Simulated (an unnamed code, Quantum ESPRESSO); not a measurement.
# 2H-LaI2, 1 layer: response to a perpendicular field, part 4 of 6

Aim: how 2H-LaI2, 1 layer screens a field along its normal, and what the field does to its bands.

Quantum ESPRESSO 7.5; plane-wave DFT, PBE, GBRV ultrasoft pseudopotentials; geometry and cross-check by the unnamed code with PAW datasets.

So far. Step 6 (Self-consistent run: field 0.1 V/Å): The dipole goes from 0.0000 to 0.0542 e Å, 0.5423 e Å per V/Å. Step 7 (Electrostatic potential): The slope in the vacuum is 0.100 eV/Å for an applied 0.10 V/Å, as it should be.

## (8) SCF with pw.x: field 0.2 V/Å

Input file f2.in:

```
&control
  prefix = 'f2'
  outdir = './out'
  pseudo_dir = './pseudo'
  calculation = 'scf'
  tprnfor = .true.
  tefield = .true.
  dipfield = .true.
/
&system
  ibrav = 0
  nat = 3
  ntyp = 2
  ecutwfc = 40
  ecutrho = 200
  occupations = 'smearing'
  smearing = 'fd'
  degauss = 0.004
  edir = 3
  emaxpos = 0.97
  eopreg = 0.04
  eamp = 0.00388938
/
&electrons
  conv_thr = 1e-09
  mixing_beta = 0.4
  electron_maxstep = 120
  mixing_mode = 'plain'
  startingpot = 'file'
/
ATOMIC_SPECIES
  I   126.9045  i_pbe_v1.uspp.F.UPF
  La  138.9055  la_pbe_v1.uspp.F.UPF
CELL_PARAMETERS angstrom
  4.34607414316444 0.00000000000000 -0.00000000000000
  -2.17303707158222 3.76381061471109 -0.00000000000000
  -0.00000000000000 -0.00000000000000 21.39264489150000
ATOMIC_POSITIONS crystal
  I   0.333333333333 0.666666666667 0.402821386060
  La  -0.000000000000 -0.000000000000 0.499999895871
  I   0.333333333333 0.666666666667 0.597178718069
K_POINTS automatic
  6 6 1 0 0 0
```

Command:

```
$ cp -r out/f0.save out/f2.save
$ OMP_NUM_THREADS=1 mpirun -n 4 pw.x -nk 2 -in f2.in > f2.out
```

The log of the run:

```text
[banner, memory and clock lines left out]
Program PWSCF v.7.5 starts
[...]
number of electrons       =        25.00
     number of Kohn-Sham states=           17
     kinetic-energy cutoff     =      40.0000  Ry
     charge density cutoff     =     200.0000  Ry
[...]
number of k points=    20  Fermi-Dirac smearing, width (Ry)=  0.0040
[...]
Dense  grid:   112975 G-vectors     FFT dimensions: (  40,  40, 192)
[...]
The initial density is read from file :
[...]
negative rho (up, down):  4.929E-02 0.000E+00
[...]
Starting wfcs are   28 randomized atomic wfcs
[...]
negative rho (up, down):  4.910E-02 0.000E+00
[...]
estimated scf accuracy    <       0.02614604 Ry
[...]
negative rho (up, down):  4.889E-02 0.000E+00
[...]
estimated scf accuracy    <       0.06246199 Ry
[...]
negative rho (up, down):  4.906E-02 0.000E+00
[...]
estimated scf accuracy    <       0.00118994 Ry
[...]
negative rho (up, down):  4.919E-02 0.000E+00
[...]
estimated scf accuracy    <       0.00017992 Ry
[...]
negative rho (up, down):  4.928E-02 0.000E+00
[...]
estimated scf accuracy    <       0.00001277 Ry
[...]
negative rho (up, down):  4.927E-02 0.000E+00
[...]
estimated scf accuracy    <       0.00000033 Ry
[...]
negative rho (up, down):  4.929E-02 0.000E+00
[...]
estimated scf accuracy    <       0.00000009 Ry
[...]
negative rho (up, down):  4.929E-02 0.000E+00
[...]
estimated scf accuracy    <          5.9E-09 Ry
[...]
negative rho (up, down):  4.929E-02 0.000E+00
[...]
estimated scf accuracy    <          4.4E-09 Ry
[...]
negative rho (up, down):  4.929E-02 0.000E+00
[...]
Computed dipole along edir(3) :
        Dipole                0.2049 Ry au,          0.5208 Debye
        Dipole field          0.0011 Ry au,
        E field amplitude [Ha a.u.]:  3.8894E-03
        Potential amp.        0.2173 Ry
        Total length         38.8092 bohr
[...]
the Fermi energy is    -0.0155 ev
!    total energy              =    -234.17857400 Ry
     estimated scf accuracy    <          8.0E-11 Ry
     smearing contrib. (-TS)   =      -0.00344686 Ry
     internal energy E=F+TS    =    -234.17512714 Ry
[...]
one-electron contribution =    -489.19614825 Ry
     hartree contribution      =     247.90833428 Ry
     xc contribution           =    -146.08351268 Ry
     ewald contribution        =     153.19756995 Ry
     electric field correction =      -0.00137044 Ry
     convergence has been achieved in  10 iterations
     negative rho (up, down):  4.929E-02 0.000E+00
[...]
Total force =     0.002830     Total SCF correction =     0.000026
[...]
```

This step gave:

```
free energy             : -3186.1618 eV
energy at zero smearing : -3186.1384 eV
Fermi energy            : -0.0155 eV
dipole along the normal : 0.1084 e·Å
```

The dipole goes from 0.0000 to 0.1084 e Å, 0.5421 e Å per V/Å.

## (9) Electrostatic potential

Input file f2.pot.in:

```
&inputpp
  prefix = 'f2'
  outdir = './out'
  filplot = 'f2.pot.dat'
  plot_num = 11
/
```

Command:

```
$ OMP_NUM_THREADS=1 mpirun -n 4 pp.x -in f2.pot.in > f2.pot.out
```

This step gave:

* slope of the potential above: 0.2000 eV/Å
* upper vacuum line continued to the top atoms, over the Fermi level: 3.672 eV
* slope of the potential below: 0.2000 eV/Å
* lower vacuum line continued to the bottom atoms, over the Fermi level: 4.039 eV

The slope in the vacuum is 0.200 eV/Å for an applied 0.20 V/Å, as it should be.

## (10) Band structure: field 0.2 V/Å

Input file f2.bands.in:

```
&control
  prefix = 'f2.bands'
  outdir = './out'
  pseudo_dir = './pseudo'
  calculation = 'bands'
  tefield = .true.
  dipfield = .true.
/
&system
  ibrav = 0
  nat = 3
  ntyp = 2
  ecutwfc = 40
  ecutrho = 200
  occupations = 'smearing'
  smearing = 'fd'
  degauss = 0.004
  edir = 3
  emaxpos = 0.97
  eopreg = 0.04
  eamp = 0.00388938
  nbnd = 18
/
&electrons
  conv_thr = 1e-07
  mixing_beta = 0.4
  electron_maxstep = 120
  mixing_mode = 'local-TF'
/
ATOMIC_SPECIES
  I   126.9045  i_pbe_v1.uspp.F.UPF
  La  138.9055  la_pbe_v1.uspp.F.UPF
CELL_PARAMETERS angstrom
  4.34607414316444 0.00000000000000 -0.00000000000000
  -2.17303707158222 3.76381061471109 -0.00000000000000
  -0.00000000000000 -0.00000000000000 21.39264489150000
ATOMIC_POSITIONS crystal
  I   0.333333333333 0.666666666667 0.402821386060
  La  -0.000000000000 -0.000000000000 0.499999895871
  I   0.333333333333 0.666666666667 0.597178718069
K_POINTS crystal_b
4
  0.0000000000 0.0000000000 0.0000000000 14
  0.5000000000 0.0000000000 0.0000000000 14
  0.3333333333 0.3333333333 0.0000000000 14
  0.0000000000 0.0000000000 0.0000000000 1
```

Command:

```
$ cp -r out/f2.save out/f2.bands.save
$ cp out/f2.xml out/f2.bands.xml
$ OMP_NUM_THREADS=1 mpirun -n 4 pw.x -nk 4 -in f2.bands.in > f2.bands.out
```

The log of the run:

```text
[banner, memory and clock lines left out]
Program PWSCF v.7.5 starts
[citation notice left out]

[...]
bravais-lattice index     =            0
     lattice parameter (alat)  =       8.2129  a.u.
     unit-cell volume          =    2361.4893 (a.u.)^3
     number of atoms/cell      =            3
     number of atomic types    =            2
     number of electrons       =        25.00
     number of Kohn-Sham states=           18
     kinetic-energy cutoff     =      40.0000  Ry
     charge density cutoff     =     200.0000  Ry
     Exchange-correlation= SLA  PW   PBE  PBE
                           (   1   4   3   4   0   0   0)

[...]
PseudoPot. # 1 for I  read from file:
     ./pseudo/i_pbe_v1.uspp.F.UPF
     Pseudo is Ultrasoft + core correction, Zval =  7.0
     Generated by new atomic code, or converted to UPF format
     Using radial grid of  893 points,  6 beta functions with:
                l(1) =   0
                l(2) =   0
                l(3) =   1
                l(4) =   1
                l(5) =   2
                l(6) =   2
     Q(r) pseudized with  8 coefficients,  rinner =    1.500   1.500   1.500
                                                       1.500   1.500

     PseudoPot. # 2 for La read from file:
     ./pseudo/la_pbe_v1.uspp.F.UPF
     Pseudo is Ultrasoft + core correction, Zval = 11.0
     Generated by new atomic code, or converted to UPF format
     Using radial grid of  995 points,  8 beta functions with:
                l(1) =   0
                l(2) =   0
                l(3) =   1
                l(4) =   1
                l(5) =   2
                l(6) =   2
                l(7) =   3
                l(8) =   3
     Q(r) pseudized with  8 coefficients,  rinner =    1.700   1.700   1.700
                                                       1.700   1.700   1.700
                                                       1.700

     atomic species   valence    mass     pseudopotential
     I                 7.00   126.90450     I ( 1.00)
     La               11.00   138.90550     La( 1.00)

     No symmetry found

[...]
number of k points=    43  Fermi-Dirac smearing, width (Ry)=  0.0040
[...]
Dense  grid:   112975 G-vectors     FFT dimensions: (  40,  40, 192)

     Smooth grid:    80851 G-vectors     FFT dimensions: (  36,  36, 180)

     Check: negative core charge=   -0.000002

     The potential is recalculated from file :
     ./out/f2.bands.save/charge-density

     negative rho (up, down):  4.929E-02 0.000E+00

     Adding external electric field

     Computed dipole along edir(3) :
        Dipole                0.2049 Ry au,          0.5208 Debye
        Dipole field          0.0011 Ry au,

        E field amplitude [Ha a.u.]:  3.8894E-03
        Potential amp.        0.2173 Ry
        Total length         38.8092 bohr

     Starting wfcs are   28 randomized atomic wfcs

     Band Structure Calculation
     Davidson diagonalization with overlap
     c_bands:  1 eigenvalues not converged
     c_bands:  2 eigenvalues not converged
     c_bands:  1 eigenvalues not converged
     c_bands:  1 eigenvalues not converged
     c_bands:  1 eigenvalues not converged
     c_bands:  2 eigenvalues not converged
     c_bands:  2 eigenvalues not converged
     c_bands:  1 eigenvalues not converged
     c_bands:  1 eigenvalues not converged

     ethr =  4.00E-10,  avg # of iterations =109.1

     End of band structure calculation

          k = 0.0000 0.0000 0.0000 ( 10107 PWs)   bands (ev):

   -33.7582 -17.6781 -17.2740 -17.2740 -13.9907 -13.4670  -4.9626  -3.3913
    -3.2404  -3.2404  -3.0895  -3.0895   0.3213   0.7681   1.1287   1.1287
     1.2691   1.2691

          k = 0.0357 0.0206 0.0000 ( 10109 PWs)   bands (ev):

   -33.7579 -17.6757 -17.2801 -17.2749 -13.9839 -13.4684  -4.9524  -3.4136
    -3.2687  -3.2403  -3.0979  -3.0921   0.3148   0.7863   1.1241   1.1252
     1.2621   1.2693

[...]
```

Band numbers count within the set of bands kept for display. The electronic bands at the labelled points (eV, zero at the Fermi level; # counts the bands kept):

```tsv
point	#3	#4	#5	#6	#7	#8	#9	#10
Γ	-3.22	-3.22	-3.07	-3.07	0.34	0.78	1.14	1.14
halfway	-3.99	-3.43	-3.25	-3.18	-0.03	1.01	1.10	1.16
M	-4.16	-3.70	-3.44	-3.19	-0.15	1.04	1.10	1.13
halfway	-4.14	-3.78	-3.58	-3.43	0.06	1.06	1.11	1.12
K	-4.11	-4.07	-3.72	-3.53	0.35	0.95	1.12	1.17
halfway	-4.06	-3.71	-3.30	-3.16	-0.04	1.01	1.10	1.15
Γ	-3.22	-3.22	-3.07	-3.07	0.34	0.78	1.14	1.14
```

Upper empty bands that drop with the field can be states of the vacuum, held by the sawtooth; they depend on the cell's width.

## (11) Ground state: field 0.4 V/Å

f3.in, as its differences from the input of step 8:

```diff
@@ -1,3 +1,3 @@
 &control
-  prefix = 'f2'
+  prefix = 'f3'
   outdir = './out'
@@ -21,3 +21,3 @@
   eopreg = 0.04
-  eamp = 0.00388938
+  eamp = 0.00777876
 /
```

Command:

```
$ cp -r out/f0.save out/f3.save
$ OMP_NUM_THREADS=1 mpirun -n 4 pw.x -nk 2 -in f3.in > f3.out
```

The log of the run:

```text
[banner, memory and clock lines left out]
Program PWSCF v.7.5 starts
[...]
number of electrons       =        25.00
     number of Kohn-Sham states=           17
     kinetic-energy cutoff     =      40.0000  Ry
     charge density cutoff     =     200.0000  Ry
[...]
number of k points=    20  Fermi-Dirac smearing, width (Ry)=  0.0040
[...]
Dense  grid:   112975 G-vectors     FFT dimensions: (  40,  40, 192)
[...]
The initial density is read from file :
[...]
negative rho (up, down):  4.929E-02 0.000E+00
[...]
Starting wfcs are   28 randomized atomic wfcs
[...]
negative rho (up, down):  4.847E-02 0.000E+00
[...]
estimated scf accuracy    <       0.10734959 Ry
[...]
negative rho (up, down):  4.792E-02 0.000E+00
[...]
estimated scf accuracy    <       0.25723024 Ry
[...]
negative rho (up, down):  4.847E-02 0.000E+00
[...]
estimated scf accuracy    <       0.00569894 Ry
[...]
negative rho (up, down):  4.890E-02 0.000E+00
[...]
estimated scf accuracy    <       0.00033412 Ry
[...]
negative rho (up, down):  4.912E-02 0.000E+00
[...]
estimated scf accuracy    <       0.00011975 Ry
[...]
negative rho (up, down):  4.929E-02 0.000E+00
[...]
estimated scf accuracy    <       0.00004515 Ry
[...]
negative rho (up, down):  4.931E-02 0.000E+00
[...]
estimated scf accuracy    <       0.00000503 Ry
[...]
negative rho (up, down):  4.928E-02 0.000E+00
[...]
estimated scf accuracy    <       0.00000343 Ry
[...]
negative rho (up, down):  4.927E-02 0.000E+00
[...]
estimated scf accuracy    <       0.00000423 Ry
[...]
negative rho (up, down):  4.927E-02 0.000E+00
[...]
estimated scf accuracy    <       0.00000097 Ry
[...]
negative rho (up, down):  4.927E-02 0.000E+00
[...]
estimated scf accuracy    <       0.00000010 Ry
[...]
negative rho (up, down):  4.927E-02 0.000E+00
[...]
estimated scf accuracy    <       0.00000011 Ry
[...]
negative rho (up, down):  4.927E-02 0.000E+00
[...]
estimated scf accuracy    <          1.5E-09 Ry
[...]
negative rho (up, down):  4.927E-02 0.000E+00
[...]
estimated scf accuracy    <       0.00000001 Ry
[...]
negative rho (up, down):  4.927E-02 0.000E+00
[...]
estimated scf accuracy    <          4.7E-09 Ry
[...]
negative rho (up, down):  4.927E-02 0.000E+00
[...]
Computed dipole along edir(3) :
        Dipole                0.4100 Ry au,          1.0421 Debye
        Dipole field          0.0022 Ry au,
        E field amplitude [Ha a.u.]:  7.7788E-03
        Potential amp.        0.4344 Ry
        Total length         38.8092 bohr
[...]
the Fermi energy is     0.0094 ev
!    total energy              =    -234.18096531 Ry
     estimated scf accuracy    <          2.1E-11 Ry
     smearing contrib. (-TS)   =      -0.00344762 Ry
     internal energy E=F+TS    =    -234.17751769 Ry
[...]
one-electron contribution =    -489.18618714 Ry
     hartree contribution      =     247.89963280 Ry
     xc contribution           =    -146.08304910 Ry
     ewald contribution        =     153.19756995 Ry
     electric field correction =      -0.00548419 Ry
     convergence has been achieved in  16 iterations
     negative rho (up, down):  4.927E-02 0.000E+00
[...]
Total force =     0.005654     Total SCF correction =     0.000008
[...]
```

Read from the output:

* free energy: -3186.1943 eV
* energy at zero smearing: -3186.1709 eV
* Fermi energy: 0.0094 eV
* dipole along the normal: 0.2170 e·Å

The dipole goes from 0.0000 to 0.2170 e Å, 0.5424 e Å per V/Å.

## (12) Electrostatic potential

Input file f3.pot.in:

```
&inputpp
  prefix = 'f3'
  outdir = './out'
  filplot = 'f3.pot.dat'
  plot_num = 11
/
```

Command:

```
$ OMP_NUM_THREADS=1 mpirun -n 4 pp.x -in f3.pot.in > f3.pot.out
```

This step gave:

| Item | Value |
| --- | --- |
| slope of the potential above | 0.4000 eV/Å |
| upper vacuum line continued to the top atoms, over the Fermi level | 3.496 eV |
| slope of the potential below | 0.4000 eV/Å |
| lower vacuum line continued to the bottom atoms, over the Fermi level | 4.233 eV |

The slope in the vacuum is 0.400 eV/Å for an applied 0.40 V/Å, as it should be.

Each curve counts from the Fermi level of its own run.

The potential energy (potential at 0 V/Å) oscillates, so the rows of the table below give means over windows of 2 Å about each position, cut where the curve ends. Its maxima inside the range that stand out by 2 % of the span (Å: eV): 9.6: -2.69, 11.8: -2.69. Its minima: 8.7: -11.6, 10.7: -7.67, 12.7: -11.6.

The runs together. Table of potential energy by z; means over each step:

```tsv
z (Å)	potential at 0 V/Å (eV)	potential at 0.1 V/Å (eV)	potential at 0.2 V/Å (eV)	potential at 0.4 V/Å (eV)
0	3.85	3.18	2.50	1.15
2	3.85	3.28	2.72	1.59
4	3.85	3.48	3.12	2.39
6	3.79	3.61	3.44	3.11
8	-4.09	-4.13	-4.17	-4.24
10	-5.84	-5.84	-5.85	-5.87
12	-6.82	-6.81	-6.80	-6.76
14	0.304	0.368	0.433	0.565
16	3.84	4.07	4.31	4.78
18	3.85	4.28	4.72	5.59
20	3.85	4.45	5.06	6.26
```

## (13) Bands along a path: field 0.4 V/Å

f3.bands.in, as its differences from the input of step 10:

```diff
@@ -1,3 +1,3 @@
 &control
-  prefix = 'f2.bands'
+  prefix = 'f3.bands'
   outdir = './out'
@@ -20,3 +20,3 @@
   eopreg = 0.04
-  eamp = 0.00388938
+  eamp = 0.00777876
   nbnd = 18
```

Command:

```
$ cp -r out/f3.save out/f3.bands.save
$ cp out/f3.xml out/f3.bands.xml
$ OMP_NUM_THREADS=1 mpirun -n 4 pw.x -nk 4 -in f3.bands.in > f3.bands.out
```

The log of the run:

```text
[banner, memory and clock lines left out]
Program PWSCF v.7.5 starts
[citation notice left out]

[...]
bravais-lattice index     =            0
     lattice parameter (alat)  =       8.2129  a.u.
     unit-cell volume          =    2361.4893 (a.u.)^3
     number of atoms/cell      =            3
     number of atomic types    =            2
     number of electrons       =        25.00
     number of Kohn-Sham states=           18
     kinetic-energy cutoff     =      40.0000  Ry
     charge density cutoff     =     200.0000  Ry
     Exchange-correlation= SLA  PW   PBE  PBE
                           (   1   4   3   4   0   0   0)

[...]
PseudoPot. # 1 for I  read from file:
     ./pseudo/i_pbe_v1.uspp.F.UPF
     Pseudo is Ultrasoft + core correction, Zval =  7.0
     Generated by new atomic code, or converted to UPF format
     Using radial grid of  893 points,  6 beta functions with:
                l(1) =   0
                l(2) =   0
                l(3) =   1
                l(4) =   1
                l(5) =   2
                l(6) =   2
     Q(r) pseudized with  8 coefficients,  rinner =    1.500   1.500   1.500
                                                       1.500   1.500

     PseudoPot. # 2 for La read from file:
     ./pseudo/la_pbe_v1.uspp.F.UPF
     Pseudo is Ultrasoft + core correction, Zval = 11.0
     Generated by new atomic code, or converted to UPF format
     Using radial grid of  995 points,  8 beta functions with:
                l(1) =   0
                l(2) =   0
                l(3) =   1
                l(4) =   1
                l(5) =   2
                l(6) =   2
                l(7) =   3
                l(8) =   3
     Q(r) pseudized with  8 coefficients,  rinner =    1.700   1.700   1.700
                                                       1.700   1.700   1.700
                                                       1.700

     atomic species   valence    mass     pseudopotential
     I                 7.00   126.90450     I ( 1.00)
     La               11.00   138.90550     La( 1.00)

     No symmetry found

[...]
number of k points=    43  Fermi-Dirac smearing, width (Ry)=  0.0040
[...]
Dense  grid:   112975 G-vectors     FFT dimensions: (  40,  40, 192)

     Smooth grid:    80851 G-vectors     FFT dimensions: (  36,  36, 180)

     Check: negative core charge=   -0.000002

     The potential is recalculated from file :
     ./out/f3.bands.save/charge-density

     negative rho (up, down):  4.927E-02 0.000E+00

     Adding external electric field

     Computed dipole along edir(3) :
        Dipole                0.4100 Ry au,          1.0421 Debye
        Dipole field          0.0022 Ry au,

        E field amplitude [Ha a.u.]:  7.7788E-03
        Potential amp.        0.4344 Ry
        Total length         38.8092 bohr

     Starting wfcs are   28 randomized atomic wfcs

     Band Structure Calculation
     Davidson diagonalization with overlap
     c_bands:  1 eigenvalues not converged
     c_bands:  2 eigenvalues not converged
     c_bands:  1 eigenvalues not converged
     c_bands:  1 eigenvalues not converged
     c_bands:  2 eigenvalues not converged
     c_bands:  2 eigenvalues not converged
     c_bands:  1 eigenvalues not converged
     c_bands:  2 eigenvalues not converged

     ethr =  4.00E-10,  avg # of iterations =108.9

     End of band structure calculation

          k = 0.0000 0.0000 0.0000 ( 10107 PWs)   bands (ev):

   -33.7325 -17.6527 -17.2483 -17.2483 -13.9776 -13.4301  -4.9439  -3.3615
    -3.2451  -3.2451  -3.0349  -3.0349   0.3427   0.7929   1.1538   1.1538
     1.2955   1.2955

          k = 0.0357 0.0206 0.0000 ( 10109 PWs)   bands (ev):

   -33.7322 -17.6503 -17.2544 -17.2493 -13.9710 -13.4313  -4.9338  -3.3873
    -3.2651  -3.2463  -3.0421  -3.0419   0.3365   0.8110   1.1489   1.1504
     1.2883   1.2957

[...]
```

Band numbers count within the set of bands kept for display. Electronic bands along the path, in eV, zero at the Fermi level; # counts the bands kept:

```tsv
point	#3	#4	#5	#6	#7	#8	#9	#10
Γ	-3.25	-3.25	-3.04	-3.04	0.33	0.78	1.14	1.14
halfway	-3.96	-3.45	-3.25	-3.16	-0.03	1.01	1.10	1.17
M	-4.16	-3.72	-3.43	-3.18	-0.15	1.04	1.11	1.13
halfway	-4.16	-3.79	-3.57	-3.41	0.06	1.07	1.11	1.12
K	-4.13	-4.06	-3.71	-3.52	0.35	0.95	1.12	1.17
halfway	-4.04	-3.72	-3.30	-3.15	-0.04	1.01	1.10	1.15
Γ	-3.25	-3.25	-3.04	-3.04	0.33	0.78	1.14	1.14
```

Upper empty bands that drop with the field can be states of the vacuum, held by the sawtooth; they depend on the cell's width.

(Continued in part 5 of 6.)

[Logs are printed without paths, hosts, clocks, repeated set-up lines and the standing remarks that a program may print on its own settings, such as how far it seeks lower states.]

[Hosts, paths, dates, database ids (printed as entryN), source tags and the programs' standing remarks are cut or masked in the printed files.]

[Maps of the electrostatic potential energy from the unnamed code leave out the sawtooth potential of an applied field or a dipole correction, so their vacuum need not be flat; planar profiles and work functions include it.]
